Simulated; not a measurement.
# InSe monolayer: phonon inputs changed

Which inputs matter for the phonons of InSe monolayer, and which break the run?

Calculated with an electronic-structure code; DFT PBEsol, scalar-relativistic, plane waves, PAW; PAW set soft_1.

### Step 1. The structure

The cell holds 4 atoms: 2 In and 2 Se. Cell: a = 3.996 Å, b = 3.996 Å, c = 34.100 Å, α = 90.0°, β = 90.0°, γ = 120.0°. It derives from InSe. Vacuum lies along c.

### Step 2. Linear response at the zone centre

The cell comes from relaxations at this level that are not shown. The zone centre comes first: it holds the modes that light can see, as far as symmetry allows. The response to a homogeneous field gives the Born charges and the dielectric tensor, and its change with displacement the Raman tensors.

input.yaml reads:

```yaml
crystal:
  lattice:
    - [3.9960857113, 0.0, 0.0]
    - [-1.9980428557, 3.4607117416, 0.0]
    - [0.0, 0.0, 34.09996]
  atoms:
    - { symbol: In, position: [0.3333333333, 0.6666666667, 0.3632454124] }
    - { symbol: In, position: [0.3333333333, 0.6666666667, 0.2819166347] }
    - { symbol: Se, position: [0.6666666667, 0.3333333333, 0.4008740361] }
    - { symbol: Se, position: [0.6666666667, 0.3333333333, 0.244288011] }
  periodic: [true, true, false]
kpoints:
  mp_grid: { grid: [9, 9, 1] }
hamiltonian:
  xc: pbesol
  pseudopotentials: { kind: paw, paw: { folder: soft_1 }, xc_functional: pbe }
scf:
  occupations: { method: fixed }
output:
  eigenvalues: true
phonons:
  method: dfpt
  dielectric: true
  raman: true
```

Command:

```console
dft run input.yaml --threads 4 --pin off --max-ram 16384MiB --backend cpu --events-out ev --progress --plain --runs-dir out
```

Numbers of over 12 decimals in the logs are rounded to 6 here.

Log:

```text
Warning: phonons.dielectric: true without phonons.rigid_motions: the static dielectric tensor ε⁰ will be withheld (ε∞, Z* and the rows of modes are given); for a crystal or a slab, whose only rigid motions are the translations, set phonons.rigid_motions: translations
Warning: crystal.symmetry: narrowed to the stabiliser of the run's FFT grids — unitary ops 12 → 6. A phonons.method: dfpt run fills in the rows of the dynamical matrix that it does not solve by its symmetry operations, which is exact only for operations that map its FFT grids onto themselves: filled in by any other, the frequencies could depend on the order in which like atoms are typed, or, by more than the grids' own error, on where the crystal sits among the grids' points. Excluded: 6 operations. The run can therefore solve more perturbations, solve them on more k-points, or both, and cost more. [rest of the remark cut]
Engine: dft, aarch64-unknown-linux-gnu
Pseudopotentials: kind: paw
Pseudopotential: In, paw, valence charge 13, recommended cutoff 420 eV (normal), soft_1/In.paw
Pseudopotential: Se, paw, valence charge 16, recommended cutoff 420 eV (normal), soft_1/Se.paw
Functional definition: PBEsol
  exchange = pbesol_x
  correlation = pbesol_c
Crystal: 4 atoms, lattice volume = 471.579 Å³
Basis set: ecut = 420 eV, 9281 PW (Γ), exchange–correlation on 54×54×480 points (8 copies of the dense FFT grid, shifted against one another)
Bands: 35, of which v1, the nominal top of the filled ones, is band 29 counted from 1 (28 counted from 0)
Symmetry: 12 space group operations
k-points: 25 of 81 (irreducible under 2 space group operations, time reversal used)
Non-local potential: In, projectors of the file, l = 0: 2, l = 1: 2, l = 2: 2, l = 3: 1
Non-local potential: Se, projectors of the file, l = 0: 2, l = 1: 2, l = 2: 3, l = 3: 1
PAW form: soft (Blöchl's): semilocal exchange-correlation on the pseudo side does not see the compensation charge
PAW frozen core: In, regenerated for the run's functional, and the local potential with it (the file was generated under x = pbe(κ = 0.804, μ = 0.219515), c = pbe(β = 0.066725))
PAW frozen core: Se, regenerated for the run's functional, and the local potential with it (the file was generated under x = pbe(κ = 0.804, μ = 0.219515), c = pbe(β = 0.066725))
PAW one-centre angular grid: In, 590 points (default); XC on 64 Gauss nodes
PAW one-centre angular grid: Se, 590 points (default); XC on 64 Gauss nodes
Initial density: superposition of atomic densities (neutral atoms: chi_scale 0, normalization atom)
Initial wavefunctions: pseudopotential atomic-orbital guess
Functional: x = pbesol(κ = 0.804, μ = 0.123457), c = pbesol(β = 0.046)
iter 1 solved again at ethr=2.97e-3 eV; its pass at ethr=3.10e-3 eV (dr2=1.72e0 eV) is discarded
SCF iter   1: F=—  HF=-21901.729894 eV  |F-HF|=—  |Δ(HF+E_count)|=         —  Δρ=1.43e-2  dr2=1.74e0  ethr=2.97e-3  ⟨swp⟩=1.0  Hψ=4665  notcnv=0  defer=87
preconditioner: auto → Resta (q_TF=auto, 1.924 Å⁻¹)  ε∞=1.6  [insulator: Δε(μ)=1.746 eV  Ē_g=13.590 eV  n_scr=62 (ndim 8)  ℏωp=10.5 eV  f_vac=0.733  ε∞_Penn≈1.6  vacuum switching on, ρ_ref=1.3e-2 e/Å³]
SCF iter   2: F=—  HF=-21901.351344 eV  |F-HF|=—  |Δ(HF+E_count)|=   3.79e-1  Δρ=7.39e-3  dr2=5.78e-1  ethr=2.97e-3  ⟨swp⟩=4.5  Hψ=1714  notcnv=0  defer=100
SCF iter   3: F=—  HF=-21901.278181 eV  |F-HF|=—  |Δ(HF+E_count)|=   7.32e-2  Δρ=4.14e-3  dr2=1.55e-1  ethr=9.97e-4  ⟨swp⟩=4.4  Hψ=1767  notcnv=0  defer=100
SCF iter   4: F=—  HF=-21901.258282 eV  |F-HF|=—  |Δ(HF+E_count)|=   1.99e-2  Δρ=1.76e-3  dr2=1.80e-2  ethr=2.67e-4  ⟨swp⟩=3.4  Hψ=1264  notcnv=0  defer=100
SCF iter   5: F=—  HF=-21901.255902 eV  |F-HF|=—  |Δ(HF+E_count)|=   2.38e-3  Δρ=4.08e-4  dr2=8.35e-4  ethr=3.11e-5  ⟨swp⟩=3.0  Hψ=1325  notcnv=0  defer=100
SCF iter   6: F=—  HF=-21901.256053 eV  |F-HF|=—  |Δ(HF+E_count)|=   1.51e-4  Δρ=1.07e-4  dr2=3.94e-5  ethr=1.44e-6  ⟨swp⟩=3.6  Hψ=2104  notcnv=0  defer=100
SCF iter   7: F=—  HF=-21901.256059 eV  |F-HF|=—  |Δ(HF+E_count)|=   5.52e-6  Δρ=3.17e-5  dr2=2.72e-6  ethr=6.79e-8  ⟨swp⟩=2.8  Hψ=1493  notcnv=0  defer=100
SCF iter   8: F=—  HF=-21901.256096 eV  |F-HF|=—  |Δ(HF+E_count)|=   3.70e-5  Δρ=5.55e-6  dr2=1.86e-7  ethr=4.69e-9  ⟨swp⟩=2.9  Hψ=1771  notcnv=0  defer=99
SCF iter   9: F=—  HF=-21901.256096 eV  |F-HF|=—  |Δ(HF+E_count)|=   1.24e-7  Δρ=2.55e-6  dr2=2.43e-8  ethr=3.20e-10  ⟨swp⟩=3.0  Hψ=1858  notcnv=0  defer=99
SCF iter  10: F=—  HF=-21901.256096 eV  |F-HF|=—  |Δ(HF+E_count)|=   1.87e-9  Δρ=6.75e-7  dr2=2.06e-9  ethr=4.19e-11  ⟨swp⟩=3.4  Hψ=1979  notcnv=0  defer=99
SCF iter  11: F=—  HF=-21901.256096 eV  |F-HF|=—  |Δ(HF+E_count)|=  4.37e-11  Δρ=1.33e-7  dr2=1.29e-10  ethr=3.55e-12  ⟨swp⟩=2.7  Hψ=1718  notcnv=0  defer=99
SCF iter  12: F=-21901.256096 eV  HF=-21901.256096 eV  |F-HF|=1.09e-10  |Δ(HF+E_count)|=  2.55e-10  Δρ=3.45e-8  dr2=2.30e-11  ethr=1.00e-12  ⟨swp⟩=25.0  Hψ=7781  notcnv=0
SCF 1 converged in 12 iterations: F = -21901.256096 eV  dr2 = 2.30e-11
  greatest PAW one-centre occupation: 1.000 electrons in one spin orbital (limit 2), on the Se atom at site 2 (counted from 0), in its partial waves of l = 2
NSCF: frozen V_eff on 2 k-points
DFPT response loops at Γ: preconditioner auto → none (the input reference at scf.mixing.eps_inf says where Resta's filter doesn't serve); β = 0.50; Broyden in place of MSR1
── the response to a field inside a basis, on 16×16×2 k-points: an SCF that follows is theirs, and a resumed run solves both again ──
Bands: 30, of which v1, the nominal top of the filled ones, is band 29 counted from 1 (28 counted from 0)
k-points: 136
Initial density: handed on by an earlier stage of this run
Initial wavefunctions: pseudopotential atomic-orbital guess (no wavefunctions were taken with the density)
Eigensolver: Dense (136 Hₖ)
SCF iter   1: F=—  HF=-21901.226334 eV  |F-HF|=—  |Δ(HF+E_count)|=         —  Δρ=7.23e-5  dr2=1.06e-5  ethr=1.00e-1
preconditioner: auto → Resta (q_TF=auto, 1.924 Å⁻¹)  ε∞=1.8  [insulator: Δε(μ)=1.684 eV  Ē_g=12.009 eV  n_scr=62 (ndim 8)  ℏωp=10.5 eV  f_vac=0.739  ε∞_Penn≈1.8  vacuum switching on, ρ_ref=1.0e-2 e/Å³]
SCF iter   2: F=—  HF=-21901.226337 eV  |F-HF|=—  |Δ(HF+E_count)|=   2.93e-6  Δρ=3.39e-5  dr2=2.23e-6  ethr=1.82e-8
SCF iter   3: F=—  HF=-21901.226339 eV  |F-HF|=—  |Δ(HF+E_count)|=   1.92e-6  Δρ=7.82e-6  dr2=2.47e-7  ethr=3.84e-9
SCF iter   4: F=—  HF=-21901.226339 eV  |F-HF|=—  |Δ(HF+E_count)|=   1.19e-7  Δρ=2.36e-6  dr2=1.47e-7  ethr=4.26e-10
SCF iter   5: F=—  HF=-21901.226339 eV  |F-HF|=—  |Δ(HF+E_count)|=   2.20e-8  Δρ=8.36e-7  dr2=4.93e-9  ethr=2.54e-10
SCF iter   6: F=—  HF=-21901.226339 eV  |F-HF|=—  |Δ(HF+E_count)|=   2.82e-9  Δρ=2.04e-7  dr2=1.89e-10  ethr=8.51e-12
SCF iter   7: F=-21901.226339 eV  HF=-21901.226339 eV  |F-HF|=2.91e-11  |Δ(HF+E_count)|=  2.15e-10  Δρ=5.48e-8  dr2=6.46e-12  ethr=1.00e-12
SCF 1 converged in 7 iterations: F = -21901.226339 eV  dr2 = 6.46e-12
  greatest PAW one-centre occupation: 1.000 electrons in one spin orbital (limit 2), on the Se atom at site 3 (counted from 0), in its partial waves of l = 2
DFPT response loops at Γ: mixed as the last ones told, above
DFPT response loops at Γ: mixed as the last ones told, above
SCF converged after 12 iterations
Free energy (F): -21901.256096 eV
Harris-Foulkes:  -21901.256096 eV  (|F-HF|=1.09e-10)
Internal energy: -21901.256096 eV  (E = F + TS)
E sigma→0 (E₀):  -21901.256096 eV
Fermi energy:    -6.008435 eV
--- Per-component energies (eV) ---
  E_band       = -1637.067665
  E_kinetic    = 658.629288
  E_local      = -139205.281105  (includes V_loc(G=0)·N_el)
  E_nonlocal   = -48.283084
  E_hartree    = 69125.174777
  E_xc         = -451.577615
  E_vxc        = -358.621313  (∫ρ·V_xc dr)
  E_paw        = -12449.054683  (= ΣΔE_a)
  E_vpaw       = -933.859827  (= ΣTr[D̂ρ^β])
  E_aug_tail   = -0.000471  (compensation charges beyond the density's cutoff)
  E_ewald      = 60466.648087
  E_core_change = 2.488711  (= ΣΔE_core)
  E_smearing   = -0.000000  (= −TS)
  E_closure    = 0.000000  (closes the sum)
  Σ components = -21901.256096   (vs F -21901.256096, Δ=0.00e0)
--- Band table (eV; the first three rows and the last of 25) ---
  k-point 0: bands = [... 25 lower, -6.4578, -6.3799, -6.3799, -6.0821, -4.3602, -3.1977, -0.9082 (-0.9082°), -0.9082 (-0.9082°), ... 2 higher]
  k-point 1: bands = [... 25 lower, -7.0311, -6.6141, -6.5178, -6.0172, -3.7637, -2.5826, -1.5380 (-1.5380°), -0.7853 (-0.7853°), ... 2 higher]
  k-point 2: bands = [... 25 lower, -7.7164, -6.9671, -6.8331, -6.0406, -3.2001, -2.9200, -1.2247 (-1.2247°), -1.0238 (-1.0237°), ... 2 higher]
  k-point 24: bands = [... 25 lower, -8.3352, -8.0474, -7.5462, -6.4478, -2.9674, -2.8289, -1.9095, -0.6219, ... 2 higher]
  ° read free of the cell's end (the report's vacuum.weakly_bound_levels)
--- Phonons (Γ-DFPT): 8 representative perturbations + reference, on 25 of 81 k-points (Σ response iterations 30) ---
  ASR residual: 8.745e-5 → 0.000e0 eV/Å²; symmetrization residual: 4.299e-5 eV/Å²
  The last average, over the group as it would stand without the narrowing to the FFT grids, took up to 7.446e-6 eV/Å² of the zone centre's force constants
  ASR residual per site (eV/Å²): 2.13e-5 1.53e-5 8.74e-5 6.72e-5
  Γ frequencies (cm⁻¹): 0.00 0.00 0.00 36.28 36.28 105.87 169.58 169.58 173.56 173.56 198.95 226.42
  ε∞ (high-frequency dielectric tensor):
        2.738928    -0.000000     0.000000
       -0.000000     2.738928     0.000000
        0.000000     0.000000     1.211974
  α∞ (the layer's polarisability for a field applied outside it; Å, Gaussian; ε∞ is over the cell's 34.100 Å):
        4.718734    -0.000000     0.000000
       -0.000000     4.718734     0.000000
        0.000000     0.000000     0.575211
  ε⁰ (static dielectric tensor): not given — the deck does not say what the cell's rigid motions are, and on a molecule in a box or a wire the rigid rotations would enter the sum over the modes at Γ. For a crystal or a slab, whose only rigid motions are the translations, set phonons.rigid_motions: translations.
  Born effective charges Z* (e; rows j = field, columns β = displacement):
    site 0:
         2.37660   -0.00000   -0.00000
         0.00000    2.37660   -0.00000
        -0.00000    0.00000    0.16577
    site 1:
         2.37660   -0.00000    0.00000
         0.00000    2.37660   -0.00000
         0.00000   -0.00000    0.16577
    site 2:
        -2.37660    0.00000   -0.00000
        -0.00000   -2.37660    0.00000
        -0.00000   -0.00000   -0.16577
    site 3:
        -2.37660    0.00000    0.00000
        -0.00000   -2.37660    0.00000
        -0.00000    0.00000   -0.16577
  Z* charge neutrality: 5.005e-3 e pre-enforcement
  solved inside a basis spanned on kpoints, on 16×16×2 k-points transformed towards the longest dipole: ε∞ is read to err by 1.0e-2, Z* by 1.9e-2 e (field_mesh: kpoints solves on kpoints); Z* is corrected for what the basis lacks
  Raman tensors (in the event stream and the table raman_tensors.tsv): an entry may err by 4.5e-1 Å², one of the second-order susceptibility by 6.6e-1 pm/V (basis, points and sum rule); their sum over the sites missed zero by 8.085e-4 Å² ahead of its enforcement
  optical modes at Γ without the LO–TO term, one row a degenerate level:
      ω (cm⁻¹)  modes    IR ((D/Å)²/amu)  static Raman (Å⁴/amu)  depolarisation
         36.28      2             0.0000                 0.2902           0.750
        105.87      1             0.0000                52.6293           0.092
        169.58      2             0.0000                 0.3405           0.750
        173.56      2            11.1401                 0.7134           0.750
        198.95      1             0.0271                 0.0000               —
        226.42      1             0.0000               169.5887           0.118
```

Run time: 40 min. Hardware: 4 threads of Arm Neoverse V1, shared host; peak memory 4.6 GiB.

Numbers from this step:

```
gap on the k-mesh                                       : 1.648 eV
sum-rule residual before enforcement                    : 8.74e-5 eV/Å²
miss of the charge sum rule                             : 0.005005 e
estimated error of the dielectric tensor                : 0.01024
estimated error of the Born charges                     : 0.01859 e
point group                                             : -6m2
area per atom                                           : 3.457 Å²
highest optical mode at the zone centre (no LO-TO term) : 226.4 cm⁻¹
lowest optical zone-centre mode                         : 36.28 cm⁻¹
largest Born charge (third of the trace)                : 1.640 e
```

Without the LO-TO term. Patterns of degenerate modes are one choice out of their space. Modes at Γ, with each element's share of the kinetic energy:

| mode | frequency (cm⁻¹) | symmetry | In % | Se % |
| --- | --- | --- | --- | --- |
| 1 | 0.0 | acoustic | 59 | 41 |
| 2 | 0.0 | acoustic | 59 | 41 |
| 3 | 0.0 | acoustic | 59 | 41 |
| 4 | 36.3 | E'' | 62 | 38 |
| 5 | 36.3 | E'' | 62 | 38 |
| 6 | 105.9 | A1' | 30 | 70 |
| 7 | 169.6 | E'' | 38 | 62 |
| 8 | 169.6 | E'' | 38 | 62 |
| 9 | 173.6 | E' | 41 | 59 |
| 10 | 173.6 | E' | 41 | 59 |
| 11 | 198.9 | A2'' | 41 | 59 |
| 12 | 226.4 | A1' | 70 | 30 |

Displacements in mode 5 (36.3 cm⁻¹), the largest set to 1:
```
In1  1.00  0.37  0.00
In2 -1.00 -0.37  0.00
Se3  0.95  0.36  0.00
Se4 -0.95 -0.36  0.00
```

Displacements in mode 7 (169.6 cm⁻¹), the largest set to 1:
```
In1  0.65  0.00  0.00
In2 -0.65  0.00  0.00
Se3 -1.00  0.00  0.00
Se4  1.00  0.00  0.00
```

Before it was imposed, the acoustic sum rule was missed by 8.7e-5 eV/Å² and the charge sum rule by 0.0050 e. Small misses are needed for a sound result but don't prove that mesh and cutoff are converged. The lowest optical mode is real, 36.3 cm⁻¹.

### Step 3. Response at finite wavevector

Stability and thermal properties need the whole zone. Linear response on a 3×3×1 q mesh gives force constants as far as a supercell of that size would, and the tensors from the zone-centre run are typed in so that the long-range dipole term is interpolated apart.

input.yaml, the sections that differ from step 2:

```yaml
phonons:
  method: dfpt
  qmesh: [3, 3, 1]
  temperatures: { t_max: 1000, t_step: 50 }
  qpath:
    path:
      - [0.0, 0.0, 0.0]
      - [0.5, 0.0, 0.0]
      - [0.33333333, 0.33333333, 0.0]
      - [0.0, 0.0, 0.0]
    npoints: 10
  isolated: true
  non_analytic_term:
    high_frequency_dielectric_tensor: [[2.7389, 0.0, 0.0], [0.0, 2.7389, 0.0], [0.0, 0.0, 1.212]]
    born_effective_charges:
      - { species: In, tensor: [[2.3766, 0.0, 0.0], [0.0, 2.3766, 0.0], [0.0, 0.0, 0.1658]] }
      - { species: In, tensor: [[2.3766, 0.0, 0.0], [0.0, 2.3766, 0.0], [0.0, 0.0, 0.1658]] }
      - { species: Se, tensor: [[-2.3766, 0.0, 0.0], [0.0, -2.3766, 0.0], [0.0, 0.0, -0.1658]] }
      - { species: Se, tensor: [[-2.3766, 0.0, 0.0], [0.0, -2.3766, 0.0], [0.0, 0.0, -0.1658]] }
    source: "zone-centre run at this cell"
# crystal, kpoints, hamiltonian, scf, output: as in step 2
```

Log:

```text
Warning: phonons: the dynamical matrix that this run interpolates holds no multipole term above the dipole-dipole one, and a site of this crystal is no centre of inversion, so its interpolated transverse optical and acoustic branches and sound speeds can stay off near Gamma, and the density of states and the thermodynamics with them. What a run solves at a wave vector of phonons.qpoints, Gamma apart, where the deck admits one, is free of this, and under fd what a larger phonons.supercell samples
[...]
Crystal: 4 atoms, lattice volume = 471.579 Å³
Basis set: ecut = 420 eV, 9281 PW (Γ), exchange–correlation on 54×54×480 points (8 copies of the dense FFT grid, shifted against one another)
Bands: 35, of which v1, the nominal top of the filled ones, is band 29 counted from 1 (28 counted from 0)
Symmetry: 12 space group operations
k-points: 12 of 81 (irreducible under 6 space group operations, time reversal used)
[...]
SCF iter  13: F=-21901.256096 eV  HF=-21901.256096 eV  |F-HF|=2.18e-11  |Δ(HF+E_count)|=  5.09e-11  Δρ=3.11e-8  dr2=3.61e-12  ethr=1.00e-12  ⟨swp⟩=23.1  Hψ=3798  notcnv=0
SCF 1 converged in 13 iterations: F = -21901.256096 eV  dr2 = 3.61e-12
[...]
NSCF: frozen V_eff on 12 k-points
[...]
DFPT response loops at q = (0, 0, 0) (fractional): preconditioner auto → none (the input reference at scf.mixing.eps_inf says where Resta's filter doesn't serve); β = 0.50; Broyden in place of MSR1
[...]
SCF converged after 13 iterations
Free energy (F): -21901.256096 eV
[...]
Internal energy: -21901.256096 eV  (E = F + TS)
E sigma→0 (E₀):  -21901.256096 eV
Fermi energy:    -6.008432 eV
[...]
--- Band table (eV; the first three rows and the last of 12) ---
  k-point 0: bands = [... 25 lower, -6.4578, -6.3799, -6.3799, -6.0821, -4.3602, -3.1977, -0.9082 (-0.9082°), -0.9082 (-0.9082°), ... 2 higher]
  k-point 1: bands = [... 25 lower, -7.0311, -6.6141, -6.5178, -6.0172, -3.7637, -2.5826, -1.5380 (-1.5380°), -0.7853 (-0.7852°), ... 2 higher]
  k-point 2: bands = [... 25 lower, -7.7164, -6.9671, -6.8331, -6.0406, -3.2001, -2.9200, -1.2247 (-1.2247°), -1.0238 (-1.0237°), ... 2 higher]
  k-point 11: bands = [... 25 lower, -8.8525, -7.7852, -7.3020, -7.1060, -3.4922, -2.8040, -1.9607, -0.9793, ... 2 higher]
  ° read free of the cell's end (the report's vacuum.weakly_bound_levels)
--- Phonons (Γ-DFPT): 8 representative perturbations + reference (Σ response iterations 30) ---
  ASR residual: 5.084e-5 → 0.000e0 eV/Å²; symmetrization residual: 4.118e-5 eV/Å²
[...]
ASR residual per site (eV/Å²): 2.08e-5 2.44e-5 5.08e-5 3.69e-5
[...]
--- Phonons (arbitrary-q DFPT): 3 irreducible q on the 3×3×1 mesh ---
  q = [0.0000, 0.0000, 0.0000] (star 1, of the zone-centre solve; hermiticity 7.06e-6, symmetrization 6.82e-11, taken by the last average 3.75e-7): -0.00 -0.00 0.00 36.28 36.28 105.87 169.58 169.58 173.56 173.56 198.95 226.42
  q = [0.0000, 0.3333, 0.0000] (star 6, 12 solved perturbations on 45 of 81 k-point pairs; hermiticity 7.57e-6, symmetrization 2.95e-10, taken by the last average 9.40e-7): 38.64 42.25 57.99 59.02 85.52 115.95 171.09 172.71 175.15 194.88 195.14 222.99
  q = [0.3333, 0.3333, 0.0000] (star 2, 8 solved perturbations in 256 linear systems a pass and spin channel, the states on 45 of 81 k-point pairs; hermiticity 5.16e-6, symmetrization 6.59e-7, taken by the last average 1.34e-6): 44.30 45.45 74.76 86.66 87.37 120.92 175.65 180.68 184.08 184.99 188.62 220.06
  sum rule: each row above includes the acoustic sum rule's correction from the zone centre's row sums; it moved no ω² by more than (0.42 cm⁻¹)²
  mesh force constants: q→R imaginary residual 0.00e0; ASR residual 5.084e-5 → 0.000e0 eV/Å²; symmetrization residual 4.441e-15 eV/Å²
  interpolated dispersion: 31 rows × 12 modes
  density of states and harmonic sums: on the 18×18×1 q-mesh, interpolated from the force constants of a 3×3×1 supercell (with the dipole–dipole term of supplied tensors)
  largest difference from the sums on the solved wave vectors: F 9.05e-2 eV, S 1.15e-4 and C_V 2.47e-5 eV/K
  zero-point energy: 0.094709 eV/cell   skipped modes (ω ≤ 0): 5, of them read as no rigid motion or as one in doubt: 2 (3.704e-2 modes/cell left out, lowest -6.11 cm⁻¹)   left out of the sums: 3.86e-3 of the cell's modes: C_V's classical limit lies that fraction below 3 k_B per atom; for a crystal, a wire or a layer, F and S can be off by more, and a phonons.interpolated_qmesh denser along its periods is the remedy for the sampling
```

The job ended after 9 min (4 threads; peak memory 2.4 GiB).

This step gave:

- sum-rule residual before enforcement: 5.08e-5 eV/Å²
- lowest frequency on the path: -6.175 cm⁻¹
- highest frequency on the path or at a solved wavevector: 226.4 cm⁻¹
- lowest mode on the q mesh (acoustic modes at Γ apart): 36.28 cm⁻¹

Frequencies (cm⁻¹) solved at each irreducible wavevector; negative means imaginary. Frequencies by wavevector, by row:

| q in reciprocal lattice units | star | mode 1 | mode 2 | mode 3 | mode 4 | mode 10 | mode 11 | mode 12 |
| --- | --- | --- | --- | --- | --- | --- | --- | --- |
| 0 0 0 | 1 | 0 | 0 | 0 | 36.3 | 173.6 | 198.9 | 226.4 |
| 0 0.3333 0 | 6 | 38.6 | 42.2 | 58 | 59 | 194.9 | 195.1 | 223 |
| 0.3333 0.3333 0 | 2 | 44.3 | 45.5 | 74.8 | 86.7 | 185 | 188.6 | 220.1 |

Symmetry leaves 3 wavevectors to solve. The lowest mode among them, the acoustic zeros apart, lies at Γ and is real, 36.3 cm⁻¹. Between them the interpolated path dips to 6i cm⁻¹.

[end of part 1 of 2]

[Logs are printed without paths, hosts, clocks, repeated set-up lines and the standing remarks that a program may print on its own settings, such as how far it seeks lower states.]

[Hosts, paths, dates, database ids (printed as entryN), source tags and the programs' standing remarks are cut or masked in the printed files.]
